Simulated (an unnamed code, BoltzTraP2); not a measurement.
## Carriers in GeCl2 (invented, CdI2 type)

Aim: where do the bands of GeCl2 (invented, CdI2 type) have their extrema, how heavy are electrons and holes, and what Seebeck coefficient follows?

Calculated with the unnamed code; DFT PBEsol, scalar-relativistic, plane waves, PAW.

Report form: the programs' logs are mostly left out.

### Step 1. Starting point

Symmetry: P-3m1, No. 164, trigonal system. The conventional cell has a = 3.592 Å, b = 3.592 Å, c = 6.233 Å, α = 90.00°, β = 90.00°, γ = 120.00°. Ge has 6 Cl at 2.54 Å nearest. Cl has 3 Ge at 2.54 Å nearest. Farther neighbours and most contacts between anions are not listed.

Coordinates:

```cif
data_structure
_symmetry_space_group_name_H-M 'P 1'
_symmetry_Int_Tables_number 1
_cell_length_a 3.5921
_cell_length_b 3.5921
_cell_length_c 6.2329
_cell_angle_alpha 90.000
_cell_angle_beta 90.000
_cell_angle_gamma 120.000
_cell_volume 69.65
loop_
_atom_site_label
_atom_site_type_symbol
_atom_site_fract_x
_atom_site_fract_y
_atom_site_fract_z
_atom_site_occupancy
Ge1 Ge 0.00000 0.00000 0.00000 1
Cl2 Cl 0.33333 0.66667 0.23528 1
Cl3 Cl 0.66667 0.33333 0.76472 1
```

### Step 2. A first look on a coarse mesh

A coarse mesh with broad smearing shows cheaply whether there is a gap and how far the cell is from rest. The later settings follow from it.

File input.yaml:

```yaml
crystal:
  lattice:
    - [3.5921, 0.0, 0.0]
    - [-1.79605, 3.11085, 0.0]
    - [0.0, 0.0, 6.23294]
  atoms:
    - { symbol: Ge, position: [0.0, 0.0, 0.0] }
    - { symbol: Cl, position: [0.333333, 0.666667, 0.235277] }
    - { symbol: Cl, position: [0.666667, 0.333333, 0.764723] }
kpoints:
  mp_grid: { grid: [6, 6, 4] }
hamiltonian:
  xc: pbesol
scf:
  occupations: { method: gaussian, width: 0.1 }
output:
  forces: true
  stress: true
  eigenvalues: true
```

Command:

```sh
> dft run input.yaml --threads 2 --pin off --max-ram 5120MiB --backend cpu --events-out ev --progress --plain --runs-dir out
```

Wall time 1.3 s (2 threads of Arm Neoverse V2, shared host); peak memory 0.32 GiB; 2 s of CPU time.

A gap read on the k-mesh alone can miss the band edges.

Numbers from this step:

| Item | Value |
| --- | --- |
| free energy | -6377.1061 eV |
| pressure | 8.107 GPa |
| energy per atom | -2125.7020 eV |
| volume per atom | 23.22 Å³ |
| VBM k | 0, 0.1667, -0.5 |
| CBM k | 0, 0, -0.5 |
| gap on the ground-state mesh | 2.370 eV |
| direct gap on the ground-state mesh | 2.534 eV |

Force by atom:

```
atom  x (eV/Å)  y (eV/Å)  z (eV/Å)   size
 Ge1     0.000     0.000     0.000  0.000
 Cl2     0.000     0.000     0.919  0.919
 Cl3     0.000     0.000    -0.919  0.919
```

The cell starts compressed (8.1 GPa), and the mesh shows a gap of 2.37 eV.

### Step 3. Rough relaxation

The start is far from rest, so a rough relaxation on the coarse mesh comes first.

input.yaml: that of step 2 with these lines changed.

```diff
@@ -19 +19,6 @@
   eigenvalues: true
+relax:
+  adjacent_minimum: "off"
+  f_tol: 0.05
+  max_steps: 80
+  cell: { stress_tol: 0.5 }
```

Wall time 4.7 s (2 threads); peak memory 0.35 GiB; 8.7 s of CPU time.

Step by step:

```
step  energy less that of the first step (eV)  largest force component (eV/Å)  pressure (GPa)  volume (Å³)
   1                                   0.0000                          0.9194            8.11        69.65
   2                                  -0.2483                          0.0035            0.89        76.98
   3                                  -0.2603                          0.0533            0.20        80.75
   4                                  -0.2609                          0.0077            0.03        80.51
  5*                                  -0.2626                          0.0076            0.08        80.51
```

Relaxation steps marked * repeat the geometry before them on a plane-wave basis chosen anew for their cell, so energy and pressure can jump there.

The run keeps the 12 symmetry operations that it works with, so distortions that break them were not tested.

```
conventional cell, symmetrised  before  after   change
                         a (Å)   3.592  3.848   +7.1 %
                         b (Å)   3.592  3.848   +7.1 %
                         c (Å)   6.233  6.280   +0.7 %
              volume (Å³/atom)   23.22  26.84  +15.6 %
```

The relaxed structure:

```cif
data_structure
_symmetry_space_group_name_H-M 'P 1'
_symmetry_Int_Tables_number 1
_cell_length_a 3.8477
_cell_length_b 3.8477
_cell_length_c 6.2796
_cell_angle_alpha 90.000
_cell_angle_beta 90.000
_cell_angle_gamma 120.000
_cell_volume 80.51
loop_
_atom_site_label
_atom_site_type_symbol
_atom_site_fract_x
_atom_site_fract_y
_atom_site_fract_z
_atom_site_occupancy
Ge1 Ge 0.00000 0.00000 0.00000 1
Cl2 Cl 0.33333 0.66667 0.23383 1
Cl3 Cl 0.66667 0.33333 0.76617 1
```

This step gave:

```
free energy                         : -6377.3688 eV
pressure                            : 0.08115 GPa
energy per atom                     : -2125.7896 eV
volume per atom                     : 26.84 Å³
VBM k                               : 0.3333, 0.3333, -0.5
gap on the ground-state mesh        : 2.353 eV
direct gap on the ground-state mesh : 2.739 eV
```

The relaxation ends with a largest force component of 0.0076 eV/Å and a pressure of 0.08 GPa.

### Step 4. Relaxation

Band edges move by tens of meV for each per cent of volume, so cell and ions are relaxed before anything is read from the bands.

File input.yaml:

```yaml
crystal:
  lattice:
    - [3.847688311, 0.0, 0.0]
    - [-1.9238441555, 3.3321958231, 0.0]
    - [0.0, 0.0, 6.2796180785]
  atoms:
    - { symbol: Ge, position: [0.0, 0.0, 0.0] }
    - { symbol: Cl, position: [0.3333333333, 0.6666666667, 0.2338318883] }
    - { symbol: Cl, position: [0.6666666667, 0.3333333333, 0.7661681117] }
kpoints:
  mp_grid: { grid: [9, 9, 6] }
hamiltonian:
  xc: pbesol
scf:
  occupations: { method: gaussian, width: 0.02 }
output:
  forces: true
  stress: true
  eigenvalues: true
relax:
  adjacent_minimum: "off"
  f_tol: 0.005
  max_steps: 80
  cell: { stress_tol: 0.05 }
```

Wall time 7 s (2 threads); peak memory 0.4 GiB.

Little changed from the start: no atom moved by 0.005 Å and no cell edge by 0.1 %.

This step gave:

```yaml
free_energy: -6377.3692 eV
pressure: -0.006831 GPa
energy_per_atom: -2125.7897 eV
volume_per_atom: 26.89 Å³
direct_gap_on_the_ground_state_mesh: 2.742 eV
```

### Step 5. Tighter thresholds

The runs that follow take small differences, which need a base closer to rest than an ordinary relaxation gives.

input.yaml, the sections that differ from step 4:

```yaml
crystal:
  lattice:
    - [3.8514637634, 0.0, 0.0]
    - [-1.9257318817, 3.3354654608, 0.0]
    - [0.0, 0.0, 6.2804608087]
  atoms:
    - { symbol: Ge, position: [0.0, 0.0, 0.0] }
    - { symbol: Cl, position: [0.3333333333, 0.6666666667, 0.2337975152] }
    - { symbol: Cl, position: [0.6666666667, 0.3333333333, 0.7662024848] }
scf:
  occupations: { method: fixed }
relax:
  adjacent_minimum: "off"
  f_tol: 0.001
  max_steps: 60
  cell: { stress_tol: 0.01 }
# kpoints, hamiltonian, output: as in step 4
```

The job ended after 9.3 s (2 threads; peak memory 0.39 GiB).

Little changed from the start: no atom moved by 0.005 Å and no cell edge by 0.1 %.

Numbers from this step:

- pressure: 0.002054 GPa
- volume per atom: 26.91 Å³
- gap on the ground-state mesh: 2.349 eV
- direct gap on the ground-state mesh: 2.743 eV

### Step 6. Bands over the whole zone

Transport needs the bands over the whole zone. They are solved at fixed density on 18×18×10 points, with empty bands.

File input.yaml:

```yaml
crystal:
  lattice:
    - [3.8521394592, 0.0, 0.0]
    - [-1.9260697296, 3.3360506306, 0.0]
    - [0.0, 0.0, 6.2810693969]
  atoms:
    - { symbol: Ge, position: [0.0, 0.0, 0.0] }
    - { symbol: Cl, position: [0.3333333333, 0.6666666667, 0.2336128211] }
    - { symbol: Cl, position: [0.6666666667, 0.3333333333, 0.7663871789] }
kpoints:
  mp_grid: { grid: [9, 9, 6] }
  band_path:
    path:
      - [[0.0, 0.0, 0.0], [0.5, 0.0, 0.0], [0.33333333, 0.33333333, 0.0], [0.0, 0.0, 0.0], [0.0, 0.0, 0.5], [0.5, 0.0, 0.5], [0.33333333, 0.33333333, 0.5], [0.0, 0.0, 0.5]]
      - [[0.5, 0.0, 0.5], [0.5, 0.0, 0.0]]
      - [[0.33333333, 0.33333333, 0.5], [0.33333333, 0.33333333, 0.0]]
    npoints: 8
hamiltonian:
  xc: pbesol
scf:
  occupations: { method: gaussian, width: 0.01 }
  n_extra_bands: 9
output:
  eigenvalues: true
  boltztrap: { nscf_kmesh: [18, 18, 10] }
checkpoint:
  read: start.run
  write: ck
  compress: false
  write_wavefunctions: false
  write_every: 100000
```

Run time: 10 s. Hardware: 2 threads; peak memory 0.51 GiB.

Electronic bands along the path, in eV, zero at the Fermi level of the run; v1 is the highest filled band, c1 the lowest empty one:

```
    point     v4     v3     v2     v1    c1    c2    c3    c4
        Γ  -3.17  -3.17  -2.84  -2.23  1.31  2.77  2.77  6.36
  halfway  -3.94  -3.01  -2.94  -1.42  2.02  3.08  3.22  6.22
        M  -4.27  -3.24  -3.10  -1.79  2.19  3.46  4.06  5.30
  halfway  -4.33  -3.41  -3.27  -1.52  2.85  3.49  3.99  5.80
        K  -4.63  -3.43  -3.43  -1.40  3.56  3.56  3.85  6.64
  halfway  -3.59  -3.47  -2.92  -1.33  2.66  2.68  3.44  6.44
        Γ  -3.17  -3.17  -2.84  -2.23  1.31  2.77  2.77  6.36
  halfway  -3.24  -3.15  -3.15  -1.82  1.24  2.73  2.73  6.67
        A  -3.25  -3.13  -3.13  -1.57  1.18  2.70  2.70  7.24
  halfway  -3.74  -3.37  -3.09  -1.46  2.17  3.26  3.28  6.22
        L  -3.94  -3.21  -3.20  -1.90  2.36  3.63  3.63  5.72
  halfway  -4.30  -3.19  -3.06  -1.47  2.80  3.31  3.67  6.39
        H  -4.78  -3.08  -3.08  -1.18  3.10  3.10  3.78  7.72
  halfway  -3.72  -3.27  -3.19  -1.35  2.52  3.07  3.45  6.39
        A  -3.25  -3.13  -3.13  -1.57  1.18  2.70  2.70  7.24
jump to L  -3.94  -3.21  -3.20  -1.90  2.36  3.63  3.63  5.72
  halfway  -4.12  -3.17  -3.15  -1.87  2.28  3.54  3.83  5.52
        M  -4.27  -3.24  -3.10  -1.79  2.19  3.46  4.06  5.30
jump to H  -4.78  -3.08  -3.08  -1.18  3.10  3.10  3.78  7.72
  halfway  -4.71  -3.25  -3.25  -1.29  3.32  3.32  3.82  6.98
        K  -4.63  -3.43  -3.43  -1.40  3.56  3.56  3.85  6.64
```

On this path the gap is indirect, 2.35 eV, with the valence top at H and the conduction bottom at A. The least direct gap is 2.74 eV.

### Step 7. Locating the extrema

An extremum need not lie on a mesh point. Small steps around each candidate give slope and curvature, and a Newton step moves towards the true extremum.

input.yaml, the sections that differ from step 6:

```yaml
kpoints:
  mp_grid: { grid: [9, 9, 6] }
output:
  eigenvalues: true
  eigenstates:
    kpoints:
      - [0.166666667, 0.166666667, 0.0]
      - [0.197331345, 0.151334327, 0.0]
      - [0.166666667, 0.193223057, 0.0]
      - [0.166666667, 0.166666667, 0.05]
      - [0.188349869, 0.174603269, 0.0]
      - [0.188349869, 0.137046862, 0.0]
      - [0.188349869, 0.155825066, 0.035355339]
      - [0.188349869, 0.155825066, -0.035355339]
      - [0.166666667, 0.18544487, 0.035355339]
      - [0.166666667, 0.18544487, -0.035355339]
      - [0.136001988, 0.181999006, 0.0]
      - [0.166666667, 0.140110276, 0.0]
      - [0.166666667, 0.166666667, -0.05]
      - [0.144983465, 0.158730064, 0.0]
      - [0.144983465, 0.196286471, 0.0]
      - [0.144983465, 0.177508268, -0.035355339]
      - [0.144983465, 0.177508268, 0.035355339]
      - [0.166666667, 0.147888463, -0.035355339]
      - [0.166666667, 0.147888463, 0.035355339]
# crystal, hamiltonian, scf, checkpoint: as in step 6
```

Run time: 2.7 s. Hardware: 2 threads; peak memory 0.37 GiB.

### Step 8. Search between mesh points

input.yaml, the sections that differ from step 7:

```yaml
output:
  eigenvalues: true
  eigenstates:
    kpoints:
      - [0.163506815, 0.163506815, 0.0]
      - [0.173728374, 0.158396035, 0.0]
      - [0.163506815, 0.172358945, 0.0]
      - [0.163506815, 0.163506815, 0.016666667]
      - [0.170734549, 0.166152349, 0.0]
      - [0.170734549, 0.153633547, 0.0]
      - [0.170734549, 0.159892948, 0.011785113]
      - [0.170734549, 0.159892948, -0.011785113]
      - [0.163506815, 0.169766216, 0.011785113]
      - [0.163506815, 0.169766216, -0.011785113]
      - [0.153285256, 0.168617595, 0.0]
      - [0.163506815, 0.154654685, 0.0]
      - [0.163506815, 0.163506815, -0.016666667]
      - [0.156279081, 0.160861281, 0.0]
      - [0.156279081, 0.173380083, 0.0]
      - [0.156279081, 0.167120682, -0.011785113]
      - [0.156279081, 0.167120682, 0.011785113]
      - [0.163506815, 0.157247414, -0.011785113]
      - [0.163506815, 0.157247414, 0.011785113]
# crystal, kpoints, hamiltonian, scf, checkpoint: as in step 7
```

Run time: 2.7 s. Hardware: 2 threads; peak memory 0.37 GiB.

### Step 9. Curvature at the band edges

Central differences along 13 directions give the curvature at each extremum. Two step lengths are used, which the caption names.

input.yaml, the sections that differ from step 8:

```yaml
output:
  eigenvalues: true
  eigenstates:
    kpoints:
      - [0.0, 0.0, -0.5]
      - [0.004904696, -0.002452348, -0.5]
      - [0.0, 0.004247592, -0.5]
      - [0.0, 0.0, -0.492002694]
      - [0.003468144, 0.001269429, -0.5]
      - [0.003468144, -0.004737573, -0.5]
      - [0.003468144, -0.001734072, -0.494345051]
      - [0.003468144, -0.001734072, -0.505654949]
      [... 151 more points cut here ...]
# crystal, kpoints, hamiltonian, scf, checkpoint: as in step 8
```

Run time: 5.8 s. Hardware: 2 threads; peak memory 0.39 GiB.

Numbers from this step:

- gap: 2.349 eV
- least direct gap at the extrema: 2.743 eV

Principal masses from central differences at 0.008 and 0.03 1/Å; none where several bands meet, where no mass tensor could be fitted or where the gap at the point is too small for a parabola; further search points (duplicates, points on the flank of a listed extremum, points without a mass tensor) are left out. Band extrema:

```
      band  point      k1      k2    k3  valleys in the zone  degeneracy  E - E_VBM (eV)  direct gap there (eV)  m1 (m_e)  m2 (m_e)  m3 (m_e)  DOS mass of one valley (m_e)  conductivity mass (m_e)  non-parabolicity (1/eV)
conduction      A       0       0  -0.5                    1           1           2.349                  2.743     0.345     0.345      2.73                         0.688                    0.487                        -
   valence      H  0.3333  0.3333  -0.5                    2           1               0                  4.276      1.25      1.25      1.73                          1.39                     1.38                        -
```

Cartesian directions of the cell. Directional masses, by row:

```
      band  point  branch from the edge  offset from the edge (eV)  m along 100 (m_e)  m along 010 (m_e)  m along 001 (m_e)  m along 110 (m_e)  m along 101 (m_e)  m along 011 (m_e)  m along 111 (m_e)
conduction      A                     1                          0              0.345              0.345               2.71              0.345              0.614              0.615              0.487
   valence      H                     1                          0               1.25               1.25               1.73               1.25               1.45               1.45               1.38
```

The band alignment (eV, zero at the valence-band maximum):

```
                  energy (eV)
    conduction A         2.35
       valence H         0.00
valence Γ-K 0.49        -0.15
```

The refined gap is 2.349 eV, within a few meV of the value on the ground-state mesh.

(Part 1 of 3 ends here.)

[Launcher and loader lines and one remark on files are left out of these logs.]

[Logs are printed without paths, hosts, clocks, repeated set-up lines and the standing remarks that a program may print on its own settings, such as how far it seeks lower states.]

[Hosts, paths, dates, database ids (printed as entryN), source tags and the programs' standing remarks are cut or masked in the printed files.]
